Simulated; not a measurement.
# SiTe2 (model cell, started as rutile): following an unstable mode

Wanted: the energy along a soft mode of SiTe2 (model cell, started as rutile) and the structure at the end.

Method: DFT r2SCAN, scalar-relativistic, plane waves, PAW.

Most raw output is cut from this account.

The structure was built from a prototype and need not be the compound's stable phase.

In doubt: the program warns that the response may not be converged on this k-mesh (step 8), which bears on the force constants and all frequencies.

## 1. Starting point

Symmetry: P4_2/mnm, No. 136, tetragonal system. The conventional cell has a = 6.484 Å, b = 6.484 Å, c = 4.022 Å, α = 90.00°, β = 90.00°, γ = 90.00°. Si has 6 Te at 2.71 to 2.77 Å nearest. Te has 3 Si at 2.71 to 2.77 Å nearest. Farther neighbours and most contacts between anions are not listed.

As a file:

```cif
data_structure
_symmetry_space_group_name_H-M 'P4_2/mnm'
_symmetry_Int_Tables_number 136
_cell_length_a 6.4836
_cell_length_b 6.4836
_cell_length_c 4.0219
_cell_angle_alpha 90.000
_cell_angle_beta 90.000
_cell_angle_gamma 90.000
_cell_volume 169.07
loop_
_atom_site_label
_atom_site_type_symbol
_atom_site_symmetry_multiplicity
_atom_site_Wyckoff_symbol
_atom_site_fract_x
_atom_site_fract_y
_atom_site_fract_z
_atom_site_occupancy
Si1 Si 2 a 0.00000 0.00000 0.00000 1
Te1 Te 4 f 0.30201 0.30201 0.00000 1
```

## 2. Zone-centre response

The cell comes from relaxations at this level that are not shown. The zone centre is the only wavevector solved here; it holds the modes that light can see, as far as symmetry allows. No field response is asked, since the mesh shows no gap.

File input.yaml:

```yaml
crystal:
  lattice:
    - [6.4836180842, 0.0, 0.0]
    - [0.0, 6.4836180842, 0.0]
    - [0.0, 0.0, 4.0218749053]
  atoms:
    - { symbol: Si, position: [0.0, 0.0, 0.0] }
    - { symbol: Si, position: [0.5, 0.5, 0.5] }
    - { symbol: Te, position: [0.30200707, 0.30200707, 0.0] }
    - { symbol: Te, position: [0.69799293, 0.69799293, 0.0] }
    - { symbol: Te, position: [0.80200707, 0.19799293, 0.5] }
    - { symbol: Te, position: [0.19799293, 0.80200707, 0.5] }
kpoints:
  mp_grid: { grid: [6, 6, 12] }
hamiltonian:
  xc: r2scan
scf:
  occupations: { method: methfessel_paxton, width: 0.2 }
output:
  eigenvalues: true
phonons:
  method: dfpt
```

Launch:

```
dft run input.yaml --threads 8 --pin off --max-ram 14336MiB --backend cpu --events-out ev --progress --plain --runs-dir out
```

Run time: 14 min. Hardware: 8 threads of Arm Neoverse N1, shared host; peak memory 7.5 GiB.

Numbers from this step:

- volume per atom: 28.18 Å³
- gap on the k-mesh: 0 eV
- sum-rule residual before enforcement: 1.24e-4 eV/Å²
- point group: 4/mmm
- highest optical mode at the zone centre (no LO-TO term): 282.6 cm⁻¹
- lowest optical zone-centre mode: -67.73 cm⁻¹

Patterns of degenerate modes are one choice out of their space. Modes at Γ, with each element's share of the kinetic energy (negative means imaginary):

```tsv
mode	frequency (cm⁻¹)	symmetry	Si %	Te %
1	-67.7	Eu	51	49
2	-67.7	Eu	51	49
3	-43.7	B1g	0	100
4	0.0	acoustic	10	90
5	0.0	acoustic	10	90
6	0.0	acoustic	10	90
7	31.7	B1u	30	70
8	39.1	A2g	0	100
9	97.0	Eg	0	100
10	97.0	Eg	0	100
11	102.8	Eu	46	54
12	102.8	Eu	46	54
13	123.8	A1g	0	100
14	139.1	B2g	0	100
15	214.1	B1u	70	30
16	265.1	A2u	90	10
17	282.6	Eu	93	7
18	282.6	Eu	93	7
```

Displacements in mode 1 (-67.7 cm⁻¹), the largest set to 1:
```
Si1  0.81  0.01  0.00
Si2  1.00 -0.59  0.00
Te3 -0.19  0.32  0.00
Te4 -0.19  0.32  0.00
Te5 -0.01 -0.26  0.00
Te6 -0.01 -0.26  0.00
```

Displacements in mode 7 (31.7 cm⁻¹), the largest set to 1:
```
Si1  0.00  0.00  1.00
Si2  0.00  0.00 -1.00
Te3  0.00  0.00 -0.50
Te4  0.00  0.00 -0.50
Te5  0.00  0.00  0.50
Te6  0.00  0.00  0.50
```

Before it was imposed, the acoustic sum rule was missed by 1.2e-4 eV/Å². Small misses are needed for a sound result but don't prove that mesh and cutoff are converged. The lowest optical mode is imaginary, 67.7i cm⁻¹, so the energy falls along it.

## 3. The mode frozen in, largest atomic shift 0 Å

The mode followed lies at Γ with frequency 67.7i cm⁻¹ and is 2-fold degenerate, the softest among the wavevectors solved. At small amplitude the distorted cell has space group no. 31 by a symmetry search on the positions. The undistorted cell that holds it gives the zero of energy on the same k mesh.

input.yaml: that of step 2 with these lines changed.

```diff
@@ -19,4 +19,4 @@
 output:
+  forces: true
+  stress: true
   eigenvalues: true
-phonons:
-  method: dfpt
```

Elapsed: 13 s, on 8 threads; peak memory 1.3 GiB; 1.7 min of CPU time.

Numbers from this step:

| Property | Result |
| --- | --- |
| pressure | -6.93e-4 GPa |
| energy from the undistorted cell | 0 meV/atom |

The run ends at a pressure of 0.00 GPa, with forces up to 2.1e-4 eV/Å.

## 4. The mode frozen in, largest atomic shift 0.32 Å

The atoms are moved along the unstable eigenvector, the largest shift by 0.32 Å, with the cell fixed.

input.yaml, the sections that differ from step 3:

```yaml
crystal:
  lattice:
    - [6.4836180842, 0.0, 0.0]
    - [0.0, 6.4836180842, 0.0]
    - [0.0, 0.0, 4.0218749053]
  atoms:
    - { symbol: Si, position: [-0.0468724445, -0.0154565727, 0.0] }
    - { symbol: Si, position: [0.4531275555, 0.5154565727, 0.5] }
    - { symbol: Te, position: [0.3071654266, 0.2869184029, 0.0] }
    - { symbol: Te, position: [0.7031512866, 0.6829042629, 0.0] }
    - { symbol: Te, position: [0.8071654266, 0.2130815971, 0.5] }
    - { symbol: Te, position: [0.2031512866, 0.8170957371, 0.5] }
# kpoints, hamiltonian, scf, output: as in step 3
```

The job ended after 30 s (8 threads; peak memory 1.3 GiB; 3.9 min of CPU time).

Numbers from this step:

```yaml
pressure: 0.8105 GPa
energy_from_the_undistorted_cell: -7.353 meV/atom
```

The energy, extrapolated to zero smearing, is -7.35 meV/atom against the undistorted cell.

The run ends at a pressure of 0.81 GPa, with forces up to 0.62 eV/Å.

## 5. Energy along the mode, all amplitudes (two of the runs are shown above)

An imaginary frequency means negative curvature, so the energy should fall and then rise again as anharmonic terms take over.

Numbers from this step:

```
depth at the lowest point sampled  : 7.353 meV/atom
largest atomic shift at that point : 0.32 Å
```

Table of energy from the parent by largest atomic shift:

```tsv
largest atomic shift (Å)	energy from the parent (meV/atom)
0.000	0
0.040	-0.239
0.080	-0.933
0.140	-2.66
0.220	-5.52
0.320	-7.35
0.450	1.94
0.600	43.9
```

Displacement at unit largest shift by atom:

```tsv
atom	x (Å)	y (Å)	z (Å)	size
Si1	-0.95	-0.31	0.00	1.00
Si2	-0.95	0.31	0.00	1.00
Te3	0.10	-0.31	0.00	0.32
Te4	0.10	-0.31	0.00	0.32
Te5	0.10	0.31	0.00	0.32
Te6	0.10	0.31	0.00	0.32
```

The lowest of the steps tried is at 0.32 Å, 7.35 meV/atom below the parent; the bottom of the well need not coincide with a step.

## 6. Relaxing from the distorted cell

Starting from the lowest point found, all atoms and the cell are let go, so that strain and other modes of the same symmetry can join in.

input.yaml: that of step 4 with these lines changed.

```diff
@@ -22 +22,10 @@
   eigenvalues: true
+  write_density: true
+  write_potential: true
+  elf: true
+  volumetric_format: npy
+relax:
+  adjacent_minimum: "off"
+  f_tol: 0.002
+  max_steps: 120
+  cell: { stress_tol: 0.03 }
```

Run time: 11 min. Hardware: 8 threads; peak memory 1.8 GiB.

Step by step:

```tsv
step	energy less that of the first step (eV)	largest force component (eV/Å)	pressure (GPa)	volume (Å³)
1	0.0000	0.5380	0.81	169.07
2	-0.1050	0.3804	0.55	172.20
3	-0.2347	0.4849	-0.30	178.28
4	-0.5190	0.5708	-0.80	188.58
5	-0.7298	0.5526	-0.32	189.71
6	-0.8299	0.2033	0.31	195.23
7	-0.9143	0.1319	0.17	190.85
8	-0.9215	0.0570	-0.02	191.80
9	-0.9221	0.0372	-0.07	191.69
10	-0.9225	0.0061	-0.02	191.44
11	-0.9225	0.0009	0.01	191.29
12*	-0.9275	0.0005	0.02	191.29
13	-0.9275	0.0025	0.01	191.60
14	-0.9275	0.0021	0.01	191.65
15	-0.9275	0.0005	0.00	191.68
16*	-0.9275	0.0005	0.00	191.68
```

Relaxation steps marked * repeat the geometry before them on a plane-wave basis chosen anew for their cell, so energy and pressure can jump there.

The run keeps the 4 symmetry operations that it works with, so distortions that break them were not tested.

```tsv
cell as run	before	after	change
a (Å)	6.484	6.585	+1.6 %
b (Å)	6.484	7.705	+18.8 %
c (Å)	4.022	3.778	-6.1 %
volume (Å³/atom)	28.18	31.95	+13.4 %
```

The atoms that moved most (Å, as changes of fractional coordinates times the final cell):

```tsv
atom	dx	dy	dz	length
Te3	-0.121	0.823	0.000	0.832
Te5	-0.121	-0.823	0.000	0.832
Si2	-0.120	0.553	0.000	0.566
Si1	-0.120	-0.553	0.000	0.566
Te4	0.241	-0.452	0.000	0.512
Te6	0.241	0.452	0.000	0.512
```

The relaxed structure:

```xyz
6
Lattice="6.5852 0.0000 0.0000 0.0000 7.7047 0.0000 0.0000 0.0000 3.7780" Properties=species:S:1:pos:R:3 pbc="T T T"
Si   -0.4290   -0.6725    0.0000
Si    2.8636    4.5248    1.8890
Te    1.9022    3.0339    0.0000
Te    4.8712    4.8099    0.0000
Te    5.1948    0.8185    1.8890
Te    1.5787    6.7471    1.8890
```

This step gave:

```yaml
pressure: -8.03e-4 GPa
volume_per_atom: 31.95 Å³
gap_on_the_k_mesh: 0.3177 eV
```

ELF in the ab plane at fractional z = 0.000, with atoms of Si and Te within 0.2 Å of it. It is the smooth field of the valence electrons, not physical close to the nuclei.

Ten even steps from '_' (0.01) to '@' (0.86), each cell a mean:
```
==**==..__________________::++==----
==##++::..______________..--++--==++
++##++::..____________..::++####++==
**++--..____________::==++##@@@@@@##
++--..____________::**##****##@@@@%%
--..____________..==##**++====**##**
..______________..==**++::__..==**++
..____..::::..__..--++==______--****
....--****++==::..::====..__..++##**
..--##%%**++++==::..--++====++##%%++
..**%%##==----====::..==**##%%@@%%--
::##%%++..__..==++==..::++%%%%%%==__
--%%##==______==****::__::====--..__
--%%%%++::__::++####--______________
..**%%##++++**##@@##--______________
__--##%%%%%%%%@@@@++..______________
____::**%%%%@@%%++..________________
______..--====--..__________________
::__________________________..::::::
==::______________________..::==++++
++==::..__________________::==****++
```
Columns run along a (6.6 Å), rows up along b (7.7 Å). Atoms in or near the plane, at fractional coordinates: Si at (0.93, 0.91), Te at (0.29, 0.39), Te at (0.74, 0.62).

Valence density in the ab plane at fractional z = 0.000, with atoms of Si and Te within 0.2 Å of it. It is the smooth field of the valence electrons, not physical close to the nuclei.

Ten steps, logarithmic in the rise over the least value, from '0' (0 e/Å³) to '9' (16 e/Å³), each cell a mean:
```
211000000000011211
121100000000012200
221100000000012211
211000000000112222
110000000011223322
100000000112454321
000000000124787421
000000000125899631
000111111124798521
001222221113565321
012355432111232210
012579742100111100
013589852100000000
012478742100000000
001345431100000000
001122211000000000
000011100000000000
000000000000000000
000000000000000110
100000000000001111
110000000000011222
```
Columns run along a (6.6 Å), rows up along b (7.7 Å). Atoms in or near the plane, at fractional coordinates: Si at (0.93, 0.91), Te at (0.29, 0.39), Te at (0.74, 0.62).

Electrostatic potential energy in the ab plane at fractional z = 0.000, with atoms of Si and Te within 0.2 Å of it. With pseudopotentials it is smooth inside the atoms' cores, unlike the true potential.

Ten even steps from '0' (-25 eV) to '9' (26 eV), each cell a mean:
```
046666777777664100
035666677777663000
046666667777664100
356666667766665311
566666667666544555
666666666664232356
677776666652697346
677766666643999436
677666666642898346
776543456653343356
765334335665434567
764389724666666677
764499934666667777
764379734677777777
765323246677777777
766554566777777777
776666667777766677
677777777777666666
666777777777666666
566677777777666555
356667777777665421
```
Columns run along a (6.6 Å; values clipped at the 3rd and 97th percentile), rows up along b (7.7 Å). Atoms in or near the plane, at fractional coordinates: Si at (0.93, 0.91), Te at (0.29, 0.39), Te at (0.74, 0.62).

The distorted start has space group Pmn2_1; the relaxation ends in Pmn2_1.

## 7. The new phase in its own primitive cell

The relaxed structure is symmetrised, reduced to its primitive cell and relaxed tightly, as its phonons need.

File input.yaml:

```yaml
crystal:
  lattice:
    - [3.7780376627, 0.0, 0.0]
    - [0.0, 7.7046672672, 0.0]
    - [0.0, 0.0, 6.5851611509]
  atoms:
    - { symbol: Si, position: [0.5, 0.1627208877, 0.4348503276] }
    - { symbol: Si, position: [0.0, 0.8372791123, 0.9348503276] }
    - { symbol: Te, position: [0.5, 0.6437697735, 0.788863588] }
    - { symbol: Te, position: [0.5, 0.8742785168, 0.2397303531] }
    - { symbol: Te, position: [0.0, 0.3562302265, 0.288863588] }
    - { symbol: Te, position: [0.0, 0.1257214832, 0.7397303531] }
kpoints:
  mp_grid: { grid: [8, 4, 6] }
hamiltonian:
  xc: r2scan
scf:
  occupations: { method: fixed }
output:
  forces: true
  stress: true
  eigenvalues: true
relax:
  adjacent_minimum: "off"
  f_tol: 0.001
  max_steps: 60
  cell: { stress_tol: 0.01 }
```

Elapsed: 98 s, on 8 threads; peak memory 1.3 GiB.

Little changed from the start: no atom moved by 0.005 Å and no cell edge by 0.1 %.

Numbers from this step:

```yaml
pressure: 0.001685 GPa
gap_on_the_k_mesh: 0.3452 eV
direct_gap_on_mesh: 0.5963 eV
```

The largest force component left is 0.89 meV/Å and the pressure is 0.002 GPa, within the tolerances set. The cell now holds 31.95 Å³/atom.

## 8. Modes of the new phase, k-mesh 8×4×6, occupations fixed

A relaxed structure may still be a saddle point, so its zone-centre modes are computed. The response to a homogeneous field gives the Born charges and the dielectric tensor.

File input.yaml:

```yaml
crystal:
  lattice:
    - [3.777882163, 0.0, 0.0]
    - [0.0, 7.7054241236, 0.0]
    - [0.0, 0.0, 6.5857346869]
  atoms:
    - { symbol: Si, position: [0.5, 0.162709711, 0.4348394856] }
    - { symbol: Si, position: [0.0, 0.837290289, 0.9348394856] }
    - { symbol: Te, position: [0.5, 0.643777506, 0.788822632] }
    - { symbol: Te, position: [0.5, 0.8742805779, 0.2397821511] }
    - { symbol: Te, position: [0.0, 0.356222494, 0.288822632] }
    - { symbol: Te, position: [0.0, 0.1257194221, 0.7397821511] }
kpoints:
  mp_grid: { grid: [8, 4, 6] }
hamiltonian:
  xc: r2scan
scf:
  occupations: { method: fixed }
output:
  eigenvalues: true
phonons:
  method: dfpt
  dielectric: true
  rigid_motions: translations
```

Wall time 26 min (8 threads); peak memory 7.1 GiB; 3.5 h of CPU time.

Numbers from this step:

```yaml
sum_rule_residual_before_enforcement: 9.96e-5 eV/Å²
miss_of_the_charge_sum_rule: 0.02347 e
estimated_error_of_the_dielectric_tensor: 0.2136
estimated_error_of_the_born_charges: 0.1894 e
point_group: mm2
highest_optical_mode_at_the_zone_centre_no_lo_to_term: 360.3 cm⁻¹
lowest_optical_zone_centre_mode: -45.49 cm⁻¹
mean_high_frequency_dielectric_constant: 13.58
largest_born_charge_third_of_the_trace: 2.957 e
top_of_the_zone_centre_spectrum_with_the_field: 360.4 cm⁻¹
```

Patterns of degenerate modes are one choice out of their space. Modes at Γ, with each element's share of the kinetic energy (negative means imaginary):

```tsv
mode	frequency (cm⁻¹)	symmetry	Si %	Te %
1	-45.5	A2	17	83
2	0.0	acoustic	10	90
3	0.0	acoustic	10	90
4	0.0	acoustic	10	90
5	40.8	A1	3	97
6	44.6	B1	1	99
7	59.5	B2	3	97
8	74.7	A2	2	98
9	95.7	B2	4	96
10	104.3	A1	6	94
11	119.4	A1	7	93
12	153.8	B2	2	98
13	240.2	A2	81	19
14	255.2	A1	84	16
15	267.6	B1	89	11
16	310.7	B2	91	9
17	342.9	B2	90	10
18	360.3	A1	89	11
```

Displacements in mode 1 (-45.5 cm⁻¹), the largest set to 1:
```
Si1 -0.97  0.00  0.00
Si2  0.97  0.00  0.00
Te3  1.00  0.00  0.00
Te4 -0.14  0.00  0.00
Te5 -1.00  0.00  0.00
Te6  0.14  0.00  0.00
```

Displacements in mode 12 (153.8 cm⁻¹), the largest set to 1:
```
Si1  0.00  0.13 -0.47
Si2  0.00  0.13  0.47
Te3  0.00  0.71  0.59
Te4  0.00 -0.74 -1.00
Te5  0.00  0.71 -0.59
Te6  0.00 -0.74  1.00
```

High-frequency dielectric tensor, which the program warns is not settled by the k meshes in reach. Tensor:

```tsv
	x	y	z
x	15.82	0	0
y	0	9.184	0
z	0	0	15.73
```

Optical modes at the zone centre, without and with the macroscopic field of the longitudinal modes; each column is sorted by frequency, so a row need not hold one and the same mode. Modes with and without the field, by row:

```tsv
rank among optical modes	no field (cm⁻¹)	q along (1, 0, 0) (cm⁻¹)	q along (0, 1, 0) (cm⁻¹)	q along (0, 0, 1) (cm⁻¹)
1	-45.5	-45.5	-45.5	-45.5
2	40.8	40.8	40.8	40.9
3	44.6	54.3	44.6	44.6
4	59.5	59.5	60.3	59.5
5	74.7	74.7	74.7	74.7
6	95.7	95.7	95.8	95.7
7	104.3	104.3	104.3	108.5
8	119.4	119.4	119.4	119.8
9	153.8	153.8	153.9	153.8
10	240.2	240.2	240.2	240.2
11	255.2	255.2	255.2	267.6
12	267.6	310.7	267.6	275.3
13	310.7	319.5	312.8	310.7
14	342.9	342.9	345.9	342.9
15	360.3	360.3	360.3	360.4
```

Born charge (rows field, columns displacement) (e), principal values of the symmetric part by kind of site:

```tsv
atom	atoms with these values	low	middle	high	mean
Si1	2	1.05	2.89	4.93	2.96
Te3	2	-1.82	-1.48	-0.89	-1.40
Te4	2	-3.11	-1.49	-0.08	-1.56
```

In full for Te3:

```
-1.82  0.00  0.00
 0.00 -0.91 -0.27
 0.00  0.05 -1.46
```

Transverse modes; imaginary modes are left out. Infrared lines, with heights relative to the strongest:

```tsv
position (cm⁻¹)	label	relative intensity
41	A1	0.0
45	B1	4.6
60	B2	0.2
75	A2	0.0
96	B2	0.0
104	A1	3.7
119	A1	0.3
154	B2	0.1
240	A2	0.0
255	A1	35
268	B1	100
311	B2	2.8
343	B2	3.7
360	A1	0.1
```

Before it was imposed, the acoustic sum rule was missed by 1.0e-4 eV/Å² and the charge sum rule by 0.023 e. Small misses are needed for a sound result but don't prove that mesh and cutoff are converged. The lowest optical mode is imaginary, 45.5i cm⁻¹, so the energy falls along it.

The log warns of the k mesh: “the force constants stand on the 8×4×6 k-mesh, whose period is 9.02 times the interband length at k = (0.0000, 0.0000, 0.0000), direct gap 0.596 eV, under 14: take them and everything formed from them as unconverged”.

## 9. Summary of results

| Property | Result |
| --- | --- |
| unstable mode of the parent | q = (0, 0, 0), 68i cm⁻¹ |
| depth at the lowest point sampled | 7.35 meV/atom |
| largest atomic shift at that point | 0.32 Å |
| space group reached (within 0.01 Å) | Pmn2_1 |
| energy gained over the parent (first relaxation, on the mesh of the frozen mode) | 162 meV/atom |
| volume per atom, phase reached | 32.0 Å³ |
| gap on the k-mesh, phase reached | 0.345 eV |
| lowest optical zone-centre mode, phase reached | -45.5 cm⁻¹ |
| highest optical mode at the zone centre (no LO-TO term), phase reached | 360 cm⁻¹ |

From this start the structure relaxes into Pmn2_1, 162 meV/atom below the parent. At the parent's cell the well is 7.353 meV/atom deep on the steps tried, with its lowest point at a shift of 0.32 Å. Relaxing atoms and cell changes the gain by +154.98 meV/atom against the lowest step (energies at zero smearing). Most of the total comes from this relaxation. The frozen pattern makes up only 22 % of the final shifts of the atoms, so other modes or strain give most of the change. The new phase still has an imaginary mode at the zone centre of its cell, so it is a saddle point on the way to a lower structure. Of the 2 patterns followed to their end from this parent, this one reaches the lowest energy. Each path keeps the symmetry of its pattern, so a lower phase may lie along a pattern not tried. With the field response the log warns that the k mesh is coarse for the force constants too, so the frequencies may not be converged. With no gap, or one that is small against the smearing, the frequencies hang on the k mesh and the smearing, most of all near Kohn anomalies. In at least one run the field response is not settled by the k meshes in reach, so its dielectric tensor, Born charges and longitudinal modes are rough. A semilocal functional can close a gap that the real compound would have, so the metallic treatment may be an artefact of the level. Spin-orbit coupling is left out, which can matter for the heavy elements here. The starting cell was built on a prototype and not taken from a measurement, so the phase need not exist.

[Logs are printed without paths, hosts, clocks, repeated set-up lines and the standing remarks that a program may print on its own settings, such as how far it seeks lower states.]

[Hosts, paths, dates, database ids (printed as entryN), source tags and the programs' standing remarks are cut or masked in the printed files.]
